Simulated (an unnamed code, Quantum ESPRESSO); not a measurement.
### Complex bands of TlCl, caesium chloride type, lattice constant set to 3.851 Å

The structure is cubic, space group Pm-3m (No. 221). The conventional cell has a = 3.851 Å, b = 3.851 Å, c = 3.851 Å, α = 90.00°, β = 90.00°, γ = 90.00°. Nearest to Tl lie 8 Cl at 3.34 Å. Nearest to Cl lie 8 Tl at 3.34 Å. Farther neighbours and most contacts between anions are not listed.

```xyz
2
Lattice="3.8510 0.0000 0.0000 0.0000 3.8510 0.0000 0.0000 0.0000 3.8510" Properties=species:S:1:pos:R:3 pbc="T T T"
Tl    0.0000    0.0000    0.0000
Cl    1.9255    1.9255    1.9255
```

| Property | Result |
| --- | --- |
| method | plane-wave DFT, LDA, GBRV ultrasoft pseudopotentials (and 2 further levels or steps) |
| program | Quantum ESPRESSO 7.5 and the unnamed code |
| settings of one run | cutoff 40 Ry, fixed occupations, nbnd 14, SCF threshold 1.00e-9 Ry, gbrv-lda-1.5 potentials, 6×6×6 k-mesh, mpi ranks 2, pools 2, omp threads 1 |
| notes | The structure was built from a prototype and need not be the compound’s stable phase. A semilocal gap is too small, often by a third to a half and by more in narrow-gap crystals, so real barriers decay faster. Spin-orbit coupling is left out; depending on the atoms that carry the levels of interest, it can split and shift them by tenths of an eV to an eV or more. |
| gap on the SCF mesh | 1.90 eV |
| smallest κ at mid-gap among the four k points, at the zone centre | 0.155 Å⁻¹ |
| peak of the smallest κ in the stop band at the zone centre | 0.155 Å⁻¹ |
| peak of the smallest κ in the stop band at (1/2, 0) | 0.232 Å⁻¹ |
| peak of the smallest κ in the stop band at (1/2, 1/2) | 0.310 Å⁻¹ |
| peak of the smallest κ in the stop band at (1/4, 0) | 0.453 Å⁻¹ |
| energy of the peak at the zone centre, over the highest filled level | 0.72 eV |
| peak at the zone centre by the unnamed code | 0.154 Å⁻¹ |

With a gap of 1.90 eV on the mesh, the smallest κ at mid-gap among the four k points, at the zone centre is 0.155 Å⁻¹ (LDA, GBRV ultrasoft). For a barrier with the Fermi level at mid-gap the slowest state found, at the zone centre, loses a factor of ten in probability every 7.4 Å or so.

Wall times in the study that this comes from, which may hold more runs than are used here (LDA, TlCl, 2 atoms), on shared hosts:

| program | run | k-mesh | cutoff | hardware | runs | wall time |
| --- | --- | --- | --- | --- | --- | --- |
| unnamed code | SCF and transmission | 6×6×6 | 420 eV | 2 threads of AMD EPYC 9R45 (Zen 5) | 1 | 7.4 s |

Each time is that of one step. Some steps read the files of earlier runs, which need not all be listed here.

[Logs are printed without paths, hosts, clocks, repeated set-up lines and the standing remarks that a program may print on its own settings, such as how far it seeks lower states.]

[Hosts, paths, dates, database ids (printed as entryN), source tags and the programs' standing remarks are cut or masked in the printed files.]

[Maps of the electrostatic potential energy from the unnamed code leave out the sawtooth potential of an applied field or a dipole correction, so their vacuum need not be flat; planar profiles and work functions include it.]
